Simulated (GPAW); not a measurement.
Computed results, one entry a study.

N/W(100): work function by functional and basis. The cell holds 6 atoms: 5 W and 1 N. Cell: a = 3.160 Å, b = 3.160 Å, c = 22.980 Å, α = 90.0°, β = 90.0°, γ = 90.0°. Vacuum lies along c. The calculation used GPAW, PAW setups; slab in vacuum (and 2 further levels or steps) in GPAW 26.7.0, with mode pw, cutoff 500 eV, PBE, k mesh (10, 10), fermi-dirac smearing, smearing width 0.1 eV, nbands 160, dipole on, probe 5.8 Å in one of its runs. The work function, upper and lower face is 3.556 and 4.197 eV. The dipole along the normal is 0.0355 e Å. It took 10 runs, 2.1 h in all on 1 thread of Arm Neoverse V1, shared host (the runs of this entry). With plane waves and PBE the work function is 3.56 eV on the upper face and 4.20 eV on the lower. The two faces differ by 0.64 eV, the step that the slab's dipole makes (e p/(ε0 A) gives 0.64 eV), so the dipole layer is needed. The in-plane lattice was kept as typed, which isn't the functional's own and leaves some strain; spin-orbit coupling and temperature are left out.

```xyz
6
Lattice="3.1600 0.0000 0.0000 0.0000 3.1600 0.0000 0.0000 0.0000 22.9804" Properties=species:S:1:pos:R:3
W     0.0000    0.0000    8.0000
W     1.5800    1.5800    9.5800
W     0.0000    0.0000   11.1909
W     1.5800    1.5800   12.7626
W     0.0000    0.0000   14.5265
N     1.5800    1.5800   14.8766
```

[Logs are printed without paths, hosts, clocks, repeated set-up lines and the standing remarks that a program may print on its own settings, such as how far it seeks lower states.]

[Hosts, paths, dates, database ids (printed as entryN), source tags and the programs' standing remarks are cut or masked in the printed files.]
